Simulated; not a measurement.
**Quasiparticle gap of ZrSeS (1T monolayer)**

Wanted: the fundamental gap of ZrSeS (1T monolayer) with a many-body correction, and what it costs.

Program: an electronic-structure code. Level of theory: PBEsol, then G0W0 on it, plane waves, PAW. Results are calculated unless marked as measured.

This is a report of a sequence of runs, with most program output left out.

## (1) The starting structure

The cell holds 3 atoms: 1 Zr, 1 S and 1 Se. Cell: a = 3.659 Å, b = 3.659 Å, c = 29.300 Å, α = 90.0°, β = 90.0°, γ = 120.0°. Vacuum lies along c.

The structure was relaxed with PBEsol-D3(BJ). The runs that relaxed it are not among those shown. The Coulomb interaction is cut off across the vacuum.

## (2) Bands along the symmetry lines

Levels along a band path, at the cheap level, show where the edges lie and whether the meshes to come will hold them.

This step: DFT, PBEsol, plane waves, PAW; PAW set soft_1.

input.yaml

```yaml
crystal:
  lattice:
    - [3.6593573383, 0.0, 0.0]
    - [-1.8296786691, 3.1690964165, 0.0]
    - [0.0, 0.0, 29.3]
  atoms:
    - { symbol: Zr, position: [0.0, 0.0, 0.5040605163] }
    - { symbol: S, position: [0.3333333333, 0.6666666667, 0.5518313678] }
    - { symbol: Se, position: [0.6666666667, 0.3333333333, 0.4481686322] }
  periodic: [true, true, false]
kpoints:
  mp_grid: { grid: [6, 6, 1] }
  band_path:
    path:
      - [0, 0, 0]
      - [0.5, 0, 0]
      - [0.3333333333333, 0.3333333333333, 0]
      - [0, 0, 0]
    npoints: 10
hamiltonian:
  xc: pbesol
  pseudopotentials: { kind: paw, paw: { folder: soft_1 }, xc_functional: pbe }
scf:
  occupations: { method: fermi_dirac, width: 0.02 }
  n_extra_bands: 5
output:
  eigenvalues: true
  write_density: true
  write_potential: true
  elf: true
  volumetric_format: npy
```

Launch:

```sh
> dft run input.yaml --threads 4 --pin off --max-ram 17510MiB --backend cpu --events-out ev --progress --plain --runs-dir out
```

The job ended after 6.8 s (4 threads of Arm Neoverse V1, shared host; peak memory 0.54 GiB).

Numbers from this step:

- filled bands: 17
- gap: 0.4806 eV
- valence top at: Γ
- conduction bottom at: M
- least direct gap: 1.165 eV
- cell height: 29.30 Å
- thickness between outer atoms: 3.037 Å
- ionisation potential (top face): 5.697 eV
- electron affinity (top face): 5.217 eV

The gap is indirect, with the least direct gap 0.68 eV higher.

Electronic bands along the path, in eV, zero at the top of the highest nominally filled band:

```tsv
point	band 14	band 15	band 16	band 17	band 18	band 19	band 20	band 21
Γ	-2.95	-1.34	0.00	0.00	1.17	1.17	1.91	4.79
halfway	-2.76	-2.65	-0.97	-0.91	0.88	2.40	2.63	4.07
M	-2.83	-2.81	-1.61	-1.06	0.48	2.93	3.29	5.13
halfway	-2.83	-2.58	-2.10	-1.67	1.28	2.82	2.97	4.51
K	-3.58	-2.39	-2.16	-2.09	1.99	2.48	2.71	4.72
halfway	-3.10	-2.45	-1.69	-0.92	1.46	1.91	3.02	4.05
Γ	-2.95	-1.34	0.00	0.00	1.17	1.17	1.91	4.79
```

Valence density in the ca plane at fractional y = 0.000, with atoms of Zr within 0.2 Å of it. It is the smooth field of the valence electrons, not physical close to the nuclei.

Ten steps, logarithmic in the rise over the least value, from '0' (0.0 e/Å³) to '9' (4.1 e/Å³), each cell a mean:
```
00000000000000122479998521100000000000000000
00000000000001223458886432100000000000000000
00000000000011234445554433210000000000000000
00000000000012344443334444310000000000000000
00000000000012445443334454321000000000000000
00000000000012345443334444321000000000000000
00000000000012344444444443210000000000000000
00000000000001233456775432210000000000000000
00000000000001122469997422100000000000000000
00000000000000112479998521100000000000000000
```
Columns run along c (16.0 Å, from fractional 0.25 to 0.80 of the cell), rows up along a (3.7 Å). Atoms in or near the plane, at fractional coordinates: Zr at (0.50, 0.00).

ELF in the ca plane at fractional y = 0.000, with atoms of Zr within 0.2 Å of it. It is the smooth field of the valence electrons, not physical close to the nuclei.

Values, 6 rows by 16 columns, each cell a mean:
```
0.00 0.00 0.00 0.00 0.03 0.15 0.32 0.67 0.34 0.10 0.02 0.00 0.00 0.00 0.00 0.00
0.00 0.00 0.00 0.02 0.19 0.54 0.39 0.32 0.38 0.48 0.11 0.00 0.00 0.00 0.00 0.00
0.00 0.00 0.00 0.05 0.43 0.73 0.64 0.25 0.69 0.72 0.27 0.02 0.00 0.00 0.00 0.00
0.00 0.00 0.00 0.04 0.38 0.71 0.59 0.19 0.63 0.68 0.23 0.01 0.00 0.00 0.00 0.00
0.00 0.00 0.00 0.01 0.12 0.40 0.32 0.52 0.30 0.33 0.06 0.00 0.00 0.00 0.00 0.00
0.00 0.00 0.00 0.00 0.02 0.09 0.34 0.55 0.37 0.06 0.01 0.00 0.00 0.00 0.00 0.00
```
Columns run along c (16.0 Å, from fractional 0.25 to 0.80 of the cell), rows up along a (3.7 Å). Atoms in or near the plane, at fractional coordinates: Zr at (0.50, 0.00).

## (3) One-shot GW

Now the one-shot GW correction: screening in the RPA, then the self-energy of the levels asked for. This step takes PAW set soft_1 files.

This step: G0W0 on PBEsol, plane waves, PAW; PAW set soft_1.

input.yaml, the sections that differ from step 2:

```yaml
kpoints:
  mp_grid: { grid: [6, 6, 1] }
scf:
  occupations: { method: fixed }
  convergence: { dr2_threshold: 1.0e-10 }
gw:
  n_empty_bands: 501
  ecut_chi: 75.0
  qp_bands: [v2, c2]
  qp_kpoints: band_edges
  screening: { model: contour_deformation }
# crystal, hamiltonian: as in step 2
# output: removed
```

Wall time 7.5 min (4 threads); peak memory 5.3 GiB.

This step gave:

| Quantity | Value |
| --- | --- |
| bands summed | 518 |
| plane waves in the screening matrix | 539 |
| q-points in the mesh | 36 |
| G0W0 gap on the mesh | 1.355 eV |
| k of the valence top | 0, 0, 0 |
| k of the conduction bottom | 0, -0.5, 0 |
| starting gap on the mesh | 0.4805 eV |
| Z at the valence top | 0.6918 |
| Z at the conduction bottom | 0.6904 |
| least direct G0W0 gap on the computed points | 2.164 eV |

The gap on the mesh goes from 0.48 eV to 1.36 eV, a correction of +0.88 eV. Between the two edge states, bare exchange in place of the xc potential would open the gap by 6.32 eV, and correlation takes back 5.45 eV.

Limits: finite bands, cutoff and mesh; coarse mesh for a sheet; no spin-orbit coupling. v1 is the top filled band, c1 the lowest empty one. Levels before and after the correction, in eV, zero at the valence-band top of each column:

```tsv
	conduction bottom	valence top
Kohn-Sham	0.48	0.00
G0W0	1.36	0.00
```

```tsv
	level	occupation	energy (eV)
Kohn-Sham	Γ v2-v1	2	0.000
Kohn-Sham	Γ c1-c2	0	1.165
Kohn-Sham	(0 -0.5 0) v2	2	-1.612
Kohn-Sham	(0 -0.5 0) v1	2	-1.056
Kohn-Sham	(0 -0.5 0) c1	0	0.480
Kohn-Sham	(0 -0.5 0) c2	0	2.934
G0W0	Γ v2-v1	2	0.000
G0W0	Γ c1-c2	0	2.164
G0W0	(0 -0.5 0) v2	2	-1.735
G0W0	(0 -0.5 0) v1	2	-1.131
G0W0	(0 -0.5 0) c1	0	1.355
G0W0	(0 -0.5 0) c2	0	4.003
```

How the two edges are built up, in eV (the quasiparticle level is the starting level plus Σx plus Σc less Vxc):

```tsv
run	edge	start	Σx	Σc	Vxc	Z	QP
G0W0	valence top	-5.72	-17.64	1.44	-15.90	0.69	-6.01
G0W0	conduction bottom	-5.24	-10.20	-4.01	-14.79	0.69	-4.66
```

## (4) Spin-orbit coupling

Spin-orbit coupling can split or shift the edges; a non-collinear run measures by how much.

This step: DFT, PBEsol with spin-orbit coupling, plane waves, PAW; PAW set soft_1.

input.yaml

```yaml
crystal:
  lattice:
    - [3.6593573383, 0.0, 0.0]
    - [-1.8296786691, 3.1690964165, 0.0]
    - [0.0, 0.0, 29.3]
  atoms:
    - { symbol: Zr, position: [0.0, 0.0, 0.5040605163] }
    - { symbol: S, position: [0.3333333333, 0.6666666667, 0.5518313678] }
    - { symbol: Se, position: [0.6666666667, 0.3333333333, 0.4481686322] }
  periodic: [true, true, false]
kpoints:
  mp_grid: { grid: [6, 6, 1] }
  band_path:
    path: [[0.0, 0.0, 0.0], [0.5, 0.0, 0.0], [0.3333333333, 0.3333333333, 0.0]]
    npoints: 1
hamiltonian:
  xc: pbesol
  pseudopotentials: { kind: paw_fr, paw: { folder: soft_1 }, xc_functional: pbe }
scf:
  occupations: { method: fermi_dirac, width: 0.02 }
  n_extra_bands: 10
magnetization:
  noncollinear: true
  spin_orbit: true
output:
  eigenvalues: true
```

The job ended after 17 s (4 threads; peak memory 1.4 GiB).

This step gave:

```
gap                             : 0.3663 eV
valence top at                  : Γ
conduction bottom at            : M
least direct gap                : 1.047 eV
cell height                     : 29.30 Å
thickness between outer atoms   : 3.037 Å
ionisation potential (top face) : 5.582 eV
electron affinity (top face)    : 5.216 eV
```

The gap stands −0.11 eV against PBEsol.

With spin-orbit coupling the PBEsol gap goes from 0.481 eV to 0.366 eV, a change of −0.114 eV, read at the same corners and edge points and on the mesh. Added to the G0W0 gap, 1.355 eV, it gives 1.241 eV.

## (5) Summary of results

```yaml
pbesol_gap: 0.48 eV, indirect
g0w0_gap_on_the_mesh: 1.36 eV, from k = Γ to k = (0.000, -0.500, 0.000)
with_the_spin_orbit_change: 1.24 eV
gw_settings: 6×6×1 mesh, 501 empty bands, screening to 75 eV, PAW set soft_1 files
known_limits: not at the basis limit; coarse mesh for a sheet
```

What this shows: G0W0 changes the gap by +0.88 eV, from 0.48 eV to 1.36 eV on the mesh: the valence edge shifts by −0.30 eV and the conduction edge by +0.58 eV on the run's own scale; in a sheet such absolute shifts are far from their band limit. Z is 0.69 and 0.69 at the edges. The GW step took 7.5 min, about 66 times the 6.8 s of the PBEsol step. The run is at finite bands, cutoff and mesh; with a second rung (219 bands and 41 eV gave 1.27 eV, 518 bands and 75 eV 1.36 eV), a line in one over the bands estimates the limit at 1.42 eV on this mesh. The mesh in the plane is coarse for a sheet; gap and any exciton binding can still move on denser ones.

[Paths, hosts, dates, memory and timing lines, banners, echoed tables and standing remarks are left out of the program output.]

[Logs are printed without paths, hosts, clocks, repeated set-up lines and the standing remarks that a program may print on its own settings, such as how far it seeks lower states.]

[Runs of the session that timed out or met a known fault of the program may be left out.]

[Cells called generated may have been cut or substituted from an entry of the Crystallography Open Database or the Materials Project.]

[Hosts, paths, dates, database ids (printed as entryN), source tags and the programs' standing remarks are cut or masked in the printed files.]
